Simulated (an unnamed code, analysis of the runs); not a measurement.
# Scatterers in a linear Si chain, part 3 of 6

Which defect blocks the current most, and in which spin?

unnamed code; DFT RPBE, plane waves, PAW; relaxation of a chain's period (the session's first sound run).

So far, absolute moment (μB): step 4 (relaxation of the scattering region) 5.35.

### 5. Transmission between the leads, spin collinear, defect one Si replaced by Ti

This step: DFT RPBE, plane waves, PAW; transmission of a junction in a chain (unnamed code).

The cell is now read as a scatterer between two semi-infinite leads, named by two sites one period apart. The scattering states in its self-consistent potential are matched to the leads' states at each energy. One point across is taken, as for a wire in vacuum.

input.yaml reads:

```yaml
crystal:
  lattice:
    - [7.5, 0.0, 0.0]
    - [0.0, 7.5, 0.0]
    - [0.0, 0.0, 34.4989697394]
  atoms:
    - { symbol: Si, position: [0.5, 0.5, 0.0] }
    - { symbol: Si, position: [0.5, 0.5, 0.064962268], spin: -0.05 }
    - { symbol: Si, position: [0.5, 0.5, 0.129924536], spin: 0.08 }
    - { symbol: Si, position: [0.5, 0.5, 0.194886804], spin: -0.08 }
    - { symbol: Si, position: [0.5, 0.5, 0.2630755923], spin: 0.08 }
    - { symbol: Si, position: [0.5, 0.5, 0.3295609541] }
    - { symbol: Si, position: [0.5, 0.5, 0.3929669632] }
    - { symbol: Ti, position: [0.5, 0.5, 0.467518866], spin: 1.62 }
    - { symbol: Si, position: [0.5, 0.5, 0.5420707688] }
    - { symbol: Si, position: [0.5, 0.5, 0.6054767779] }
    - { symbol: Si, position: [0.5, 0.5, 0.6719621397], spin: 0.08 }
    - { symbol: Si, position: [0.5, 0.5, 0.740150928], spin: -0.08 }
    - { symbol: Si, position: [0.5, 0.5, 0.805113196], spin: 0.08 }
    - { symbol: Si, position: [0.5, 0.5, 0.870075464], spin: -0.05 }
    - { symbol: Si, position: [0.5, 0.5, 0.935037732] }
magnetization:
  spin_polarized: true
kpoints:
  mp_grid: { grid: [1, 1, 4] }
scf:
  occupations: { method: fermi_dirac, width: 0.05 }
hamiltonian:
  xc: rpbe
output:
  transmission:
    e_range: [-2, 2]
    de: 0.035
    kmesh: [1, 1]
    reduced_basis: true
    leads: [[14, 0]]
  dos: { projected: true, e_range: [-4, 3] }
  write_potential: true
  write_density: true
  volumetric_format: npy
  elf: true
```

Run with:

```
$ dft run input.yaml --threads 4 --pin off --max-ram 8192MiB --backend cpu --events-out ev --progress --plain --runs-dir out
```

Numbers of over 12 decimals in the logs are rounded to 6 here.

What it wrote:

```text
[...]
Crystal: 15 atoms, lattice volume = 1940.567 Å³
Basis set: ecut = 420 eV, 37955 PW (Γ)
Bands: 51, of which v1, the nominal top of the filled ones, is band 34 counted from 1 (33 counted from 0)
Symmetry: 16 space group operations
[...]
k-points: 3 of 4
[...]
Starting moments: Σ|m| = 2.2 μB on 9 of 15 sites
[...]
SCF iter   1: F=—  HF=-11417.751909 eV  |F-HF|=—  |Δ(HF+E_count)|=         —  Δρ=8.82e-3 (↑8.82e-3 ↓7.11e-3)  dr2=1.22e1  dr2_m=1.19e-1  M=1.360 μB ∫|m|=1.966 μB  β_m=0.30  ethr=3.10e-3  ⟨swp⟩=11.7  Hψ=1519  notcnv=0  defer=1
[...]
SCF iter  18: F=-11419.843902 eV  HF=-11419.843902 eV  |F-HF|=1.07e-8  |Δ(HF+E_count)|=   1.22e-8  Δρ=4.07e-7 (↑4.07e-7 ↓1.80e-7)  dr2=1.36e-8  dr2_m=9.39e-10  M=2.182 μB ∫|m|=5.422 μB  ethr=2.41e-11  ⟨swp⟩=3.2  Hψ=702  notcnv=0
SCF 1 converged in 18 iterations: F = -11419.843902 eV  dr2 = 1.36e-8
[...]
transmission: 86 of 516 steps passed
transmission: 129 of 516 steps passed
[...]
transmission: 516 of 516 steps passed
Symmetry: 8 space group operations
[...]
SCF iter   4: F=—  HF=-11419.843842 eV  |F-HF|=—  |Δ(HF+E_count)|=   6.01e-6  Δρ=2.56e-5 (↑2.56e-5 ↓1.45e-5)  dr2=5.28e-4  dr2_m=2.10e-6  M=2.184 μB ∫|m|=5.424 μB  ethr=1.47e-6  ⟨swp⟩=1.0  Hψ=639  notcnv=0
an SCF along what the orbitals of the run's state read of its open shells (or to have them read: on a GPU, or by another smearing), with 8 of the crystal's symmetry operations given up, reached no lower state that the run goes on to. This is no proof of a minimum
[...]
SCF iter   3: F=—  HF=-11419.830517 eV  |F-HF|=—  |Δ(HF+E_count)|=   1.90e-2  Δρ=4.40e-4 (↑4.40e-4 ↓1.10e-4)  dr2=2.28e-2  dr2_m=5.51e-4  M=2.193 μB ∫|m|=5.457 μB  ethr=1.47e-6  ⟨swp⟩=1.0  Hψ=1017  notcnv=0
[...]
WARN: The output density's exchange-correlation potential varies sharply where the density is thin. Do not read a vacuum level from v_tot or v_xc, or from such a field of the output density. On a cell that repeats whose density bears no net charge and no dipole along the vacuum's axis use v_es (v_loc + v_h of the components); under efield.dipole_correction with no amplitude use v_es + v_field, which holds any externa [...]
SCF converged after 18 iterations
Magnetization: 2.1823 μB (35.0912 up, 32.9088 down)
Absolute magnetization: 5.4257 μB (∫|ρ↑−ρ↓|, with the PAW one-centre terms)
[...]
Per-site moments (μB) at R_I (Å): [(0.017262, 0.924467), (-0.057192, 0.924467), (0.078735, 0.924467), (-0.083661, 0.924467), (0.080710, 0.946142), (-0.000684049, 0.902320), (-0.041057, 0.902320), (1.613274, 1.060935), (-0.041057, 0.902320), (-0.000684049, 0.902320), (0.080710, 0.946142), (-0.083661, 0.924467), (0.078735, 0.924467), (-0.057192, 0.924467), (0.017262, 0.924467)]
Free energy (F): -11419.843902 eV
[...]
Internal energy: -11419.743494 eV  (E = F + TS)
E sigma→0 (E₀):  -11419.793698 eV
Entropy (-TS):   -0.100408 eV (-6.694 meV/atom)
Fermi energy:    -3.003002 eV
[...]
--- Band table (eV; the first three rows and the last of 6) ---
  k-point 0 ↑: bands = [... 30 lower, -3.5127, -3.5127, -3.3559, -3.3425, -2.8835, -2.8835, -2.8834, -2.7931, ... 13 higher]
  k-point 1 ↑: bands = [... 30 lower, -3.3925, -3.3925, -3.3559, -3.2148, -3.0147, -3.0147, -2.8834, -2.6414, ... 13 higher]
  k-point 2 ↑: bands = [... 30 lower, -3.3559, -3.3069, -3.3069, -3.1121, -3.1121, -3.0851, -2.8834, -2.4413, ... 13 higher]
  k-point 2 ↓: bands = [... 30 lower, -3.2376, -3.2376, -3.0376, -2.8316, -2.8316, -2.3571, -2.3571, -2.3360, ... 13 higher]
--- Transmission ---
  basis      : 497 plane waves across, 43 finite elements along
  points     : 1, standing for a mesh of 1 x 1
[...]
crystal 0  : Si1, at the sites [14, 0], period 2.2411 Å, over 4.48 Å; its Hamiltonian steps by up to 153.4 meV: too much for a lead, lay more layers or, if its atoms are ordered, name the step of that order
[...]
filled         : 18.5 meV over the level at which it is neutral
    channels       : 3.000000e0 up, 3.000000e0 down
[...]
junction   : crystal 0 to crystal 0, -0.42 to 31.84 Å
    transmission   : 2.132614e0 up, 2.210453e-1 down
    error estimate : 4.252922e-4 up, 5.419503e-5 down from the reduction of the transverse basis, at the most 2.172855e-3 at -1.160000 eV
    conductance    : 1.5875e14 S/m² at 300 K (1.5858e14 on every other energy)
    error estimate : 0.1 % from the energy spacing and 0.0 % from band edges of the leads and from resonances (wavevectors taken as independent; lower de), 0.0 % from the reduction of the transverse basis, 48.1 % from the steps of its leads' Hamiltonians or their offsets (lay more layers), 3.0 % from the distance to neutral
    resistance     : 2.0657e-3 Ω µm² beyond half of each lead's own
```

It took 3.1 min on 4 threads of Arm Neoverse V2, shared host; peak memory 3.2 GiB; 12 min of CPU time.

This step gave:

- energy at zero smearing: -11419.7937 eV
- total moment: 2.182 μB
- absolute moment: 5.426 μB
- transmission at the energy nearest the Fermi level, spin up: 2.133
- transmission at the energy nearest the Fermi level, spin down: 0.2210
- channels at the energy nearest the Fermi level, spin up: 3
- channels at the energy nearest the Fermi level, spin down: 3
- step of the lead's Hamiltonian: 153.4 meV
- conductance of the junction: 1.153 G₀

The transmission by energy, zero at the Fermi level:

```
energy (eV)  spin up  spin down
     -2.000        0          0
     -1.790        0          0
     -1.615        0          0
     -1.405        0          0
     -1.195    0.252          0
     -1.160     1.36    0.00630
     -1.055     1.95      0.170
     -0.985     1.52      0.795
     -0.810     1.72      0.188
     -0.600     2.03      0.255
     -0.530     2.23      0.274
     -0.390     1.33      0.242
     -0.215     1.13      0.208
     -0.005     2.13      0.221
      0.030     2.22      0.230
      0.205     1.83      0.347
      0.415     1.97      0.770
      0.555     2.18      0.969
      0.590     2.17      0.973
      0.800     1.79      0.819
      1.010     1.61      0.754
      1.185     1.64      0.870
      1.395     1.73       1.26
      1.605     1.85       1.82
      1.815     2.04       2.16
```

Table of open channels of the lead by energy, zero at the Fermi level:

```
energy (eV)  spin up  spin down
      -2.00        0          0
      -1.90        0          0
      -1.79        0          0
      -1.69        0          0
      -1.58        0          0
      -1.48        0          0
      -1.37        2          0
      -1.23        3          0
      -1.12        3          3
      -1.02        3          3
      -0.92        3          3
      -0.81        3          3
      -0.70        3          3
      -0.60        3          3
      -0.49        3          3
      -0.39        3          3
      -0.28        3          3
      -0.18        3          3
      -0.07        3          3
      -0.01        3          3
       0.07        3          3
       0.17        3          3
       0.28        3          3
       0.38        3          3
       0.48        3          3
       0.59        3          3
       0.69        3          3
       0.80        3          3
       0.91        3          3
       1.01        3          3
       1.11        3          3
       1.22        3          3
       1.36        3          3
       1.47        3          3
       1.57        3          3
       1.68        3          3
       1.78        3          3
       1.89        3          3
       1.99        3          3
```

Projected DOS an atom over height of the atomic layer and energy from the Fermi level. Layers: Si Si Si Si Si Si Si Ti Si Si Si Si Si Si Si (hydrogen named only where alone); broadened by a Gaussian of 0.15 eV, since few k-points sample the long cell.

Ten even steps from '0' (0.00 states/eV) to '9' (4.91 states/eV), each cell a mean:
```
010100060001010
010101151101010
111111191111111
111121161121111
111120131021111
111120262021111
121220242022121
212321262123212
213212232212312
344334424433443
443334323433344
111011000110111
000000000000000
000000000000000
000000000000000
000000000000000
000000101000000
000000101000000
000000101000000
000000000000000
000000000000000
000000000000000
```
Columns: height of the atomic layer (Å) from 0 to 32.3 (not evenly spaced); rows upwards: energy from the Fermi level (eV) from -3.98 to 1.47.

Spin density in the ca plane at fractional y = 0.500, with atoms of Si and Ti within 0.2 Å of it.

Ten even steps from '0' (0.0 e/Å³) to '9' (1.3 e/Å³), each cell a mean:
```
00000000000000000000000000000000000000000000
00000000000000000000000000000000000000000000
00000000000000000000000000000000000000000000
00000000000000000000000000000000000000000000
00000000000000000000000000000000000000000000
00000000000000000000000000000000000000000000
00000000000000000000000000000000000000000000
00000000000000000000000012310000000000000000
00000000000000000000000036730000000000000000
00000000000000000000000029920000000000000000
00000000000000000000000028830000000000000000
00000000000000000000000024520000000000000000
00000000000000000000000011110000000000000000
00000000000000000000000000000000000000000000
00000000000000000000000000000000000000000000
00000000000000000000000000000000000000000000
00000000000000000000000000000000000000000000
00000000000000000000000000000000000000000000
00000000000000000000000000000000000000000000
00000000000000000000000000000000000000000000
```
Columns run along c (16.0 Å, from fractional 0.20 to 0.66 of the cell), rows up along a (7.5 Å). Atoms in or near the plane, at fractional coordinates: Si at (0.26, 0.50), Si at (0.33, 0.50), Si at (0.39, 0.50), Ti at (0.47, 0.50), Si at (0.54, 0.50), Si at (0.61, 0.50).

Electrostatic potential energy in the ca plane at fractional y = 0.500, with atoms of Si and Ti within 0.2 Å of it. With pseudopotentials it is smooth inside the atoms' cores, unlike the true potential.

Ten even steps from '0' (-56 eV) to '9' (2 eV), each cell a mean:
```
99999999999999999999999999999999999999999999
99999999999999999999999999999999999999999999
99999999999999999999999999999999999999999999
99999999999999999999999999999999999999999999
99999999999999999999999999999999999999999999
99999999999999999999999999999999999999999999
89999989999988999988999988889999889999889999
67898766898766788766789875578998667888667898
14786202687411477411488743347885113775113786
01675000376100266100278632236872001673001674
02685100477200377200278632236873002673002675
36887534788634688634688864458886436887435887
88999888899888899888899887788998888998888999
99999999999999999999999998899999999999999999
99999999999999999999999999999999999999999999
99999999999999999999999999999999999999999999
99999999999999999999999999999999999999999999
99999999999999999999999999999999999999999999
99999999999999999999999999999999999999999999
99999999999999999999999999999999999999999999
```
Columns run along c (16.0 Å, from fractional 0.20 to 0.66 of the cell; values clipped at the 3rd and 97th percentile), rows up along a (7.5 Å). Atoms in or near the plane, at fractional coordinates: Si at (0.26, 0.50), Si at (0.33, 0.50), Si at (0.39, 0.50), Ti at (0.47, 0.50), Si at (0.54, 0.50), Si at (0.61, 0.50).

ELF in the ca plane at fractional y = 0.500, with atoms of Si and Ti within 0.2 Å of it. It is the smooth field of the valence electrons, not physical close to the nuclei.

Ten even steps from '0' (0.00) to '9' (0.88), each cell a mean:
```
00000000000000000000000000000000000000000000
00000000000000000000000000000000000000000000
10000000000001000011110000000011110000100000
22111222111122222222332110011233222222221111
54223444222344433445554321113455544334443322
76435776545666665667876422224678766566676544
98657898767888877788997433334799987778888766
98778988888888898878997347753699978888888888
67889766899755799646995267772599646998557998
66898565799654699546795252152498655897456998
56888655799644799545895265462498645997446998
78889877889877899767996258862699867998768988
98768998778888888889997335533799988888888877
87546887656777766678887422224688877667777655
65334565333555544556665321123566655445555333
32112332211233322333443211112344433223332211
11000111000111111111211100001112111111111000
00000000000000000000000000000000000000000000
00000000000000000000000000000000000000000000
00000000000000000000000000000000000000000000
```
Columns run along c (16.0 Å, from fractional 0.20 to 0.66 of the cell), rows up along a (7.5 Å). Atoms in or near the plane, at fractional coordinates: Si at (0.26, 0.50), Si at (0.33, 0.50), Si at (0.39, 0.50), Ti at (0.47, 0.50), Si at (0.54, 0.50), Si at (0.61, 0.50).

By hand: the program gives 1.5875 × 10^14 S/m² over the cell's cross-section of 56.25 Å² = 5.625 × 10^-19 m², so one cell conducts 8.930 × 10^-5 S. Divided by G0 = 2e²/h = 7.748 × 10^-5 S this is 1.15 G0, a resistance of 11.2 kΩ.

The conductance is 1.15 G₀, with 3 spin-up and 3 spin-down channels open in the lead. The lead's Hamiltonian steps by 153.4 meV, which the program calls too much for a lead. The largest term of the program's error estimate is 48 %.

### 6. Conductance and thermopower from T(E)

This step: Landauer integrals over the computed T(E), interpolated linearly between its energies (analysis of the runs above).

Conductance and thermopower are moments of T(E) over the thermal window; sliding the window along E stands for a gate that leaves T(E) rigid.

Numbers from this step:

| Quantity | Value |
| --- | --- |
| conductance at 300 K, interpolated from T(E) | 1.150 G₀ |
| thermopower at 300 K | -9.759 μV/K |
| Lorenz number over L0 | 0.9287 |
| spin polarisation of the transmission | 81.21 % |

T(E) held rigid; rough near sharp steps of T(E). The conductance at 300 K by shift of the leads' level:

```
shift of the leads' level (eV)  conductance at 300 K (G₀)
                         -1.30                     0.0111
                         -1.20                      0.249
                         -1.10                      0.813
                         -1.00                       1.07
                         -0.90                      0.997
                         -0.80                      0.948
                         -0.70                      0.958
                         -0.60                       1.13
                         -0.50                       1.14
                         -0.40                      0.842
                         -0.30                      0.678
                         -0.20                      0.707
                         -0.10                      0.906
                          0.00                       1.15
                          0.10                       1.18
                          0.25                       1.11
                          0.35                       1.24
                          0.45                       1.44
                          0.55                       1.55
                          0.65                       1.50
                          0.75                       1.37
                          0.85                       1.26
                          0.95                       1.20
                          1.05                       1.19
                          1.15                       1.23
                          1.25                       1.31
                          1.35                       1.43
                          1.45                       1.58
                          1.55                       1.74
                          1.65                       1.90
```

T(E) held rigid; rough near sharp steps of T(E). The thermopower at 300 K by shift of the leads' level:

```
shift of the leads' level (eV)  thermopower at 300 K (μV/K)
                         -1.30                         -397
                         -1.20                         -149
                         -1.15                        -73.6
                         -1.05                        -18.7
                         -1.00                        -3.18
                         -0.90                         5.41
                         -0.80                         2.68
                         -0.75                       -0.708
                         -0.65                        -12.1
                         -0.60                        -10.5
                         -0.50                         12.6
                         -0.40                         22.6
                         -0.35                         16.3
                         -0.25                        -3.19
                         -0.20                        -12.1
                         -0.10                        -20.6
                          0.00                        -9.76
                          0.05                        -1.59
                          0.15                         4.46
                          0.20                         1.41
                          0.30                        -7.84
                          0.35                        -10.5
                          0.45                        -9.00
                          0.55                        -1.53
                          0.60                         2.25
                          0.70                         6.68
                          0.75                         7.04
                          0.85                         5.16
                          0.95                         1.92
                          1.00                        0.319
                          1.10                        -2.47
                          1.15                        -3.63
                          1.25                        -5.53
                          1.35                        -6.85
                          1.40                        -7.23
                          1.50                        -7.23
                          1.55                        -6.84
                          1.65                        -5.54
```

The two levels move by half the bias each and T(E) is held rigid. Table of current from the zero-bias T(E) by bias:

```
bias (V)  current from the zero-bias T(E) (μA)
   0.000                                     0
   0.100                                  8.82
   0.200                                  17.2
   0.300                                  25.0
   0.400                                  32.2
   0.500                                  39.1
   0.600                                  46.1
   0.700                                  53.5
   0.800                                  61.5
   0.900                                  70.4
   1.000                                  80.3
   1.100                                  90.7
   1.200                                   101
   1.300                                   111
   1.400                                   121
   1.500                                   130
   1.600                                   139
   1.700                                   148
   1.800                                   156
   1.900                                   165
   2.000                                   174
```

By hand, Mott's formula: S = −(π²k²T/3e) d ln T/dE, and π²k²T/3e = 7.33 μV/K × eV at 300 K. The computed T is 1.95 at -0.075 eV and 2.44 at +0.065 eV (both spins added), so d ln T/dE ≈ 1.62 per eV and S ≈ -11.9 μV/K, against -9.76 from the integrals.

The thermopower is -9.76 μV/K. The Lorenz ratio is 0.93, where the Wiedemann-Franz law gives 1. Moving the level by up to 0.1 eV either way gives -21 to 3.7 μV/K.

[end of part 3 of 6]

[Logs are printed without paths, hosts, clocks, repeated set-up lines and the standing remarks that a program may print on its own settings, such as how far it seeks lower states.]

[Hosts, paths, dates, database ids (printed as entryN), source tags and the programs' standing remarks are cut or masked in the printed files.]
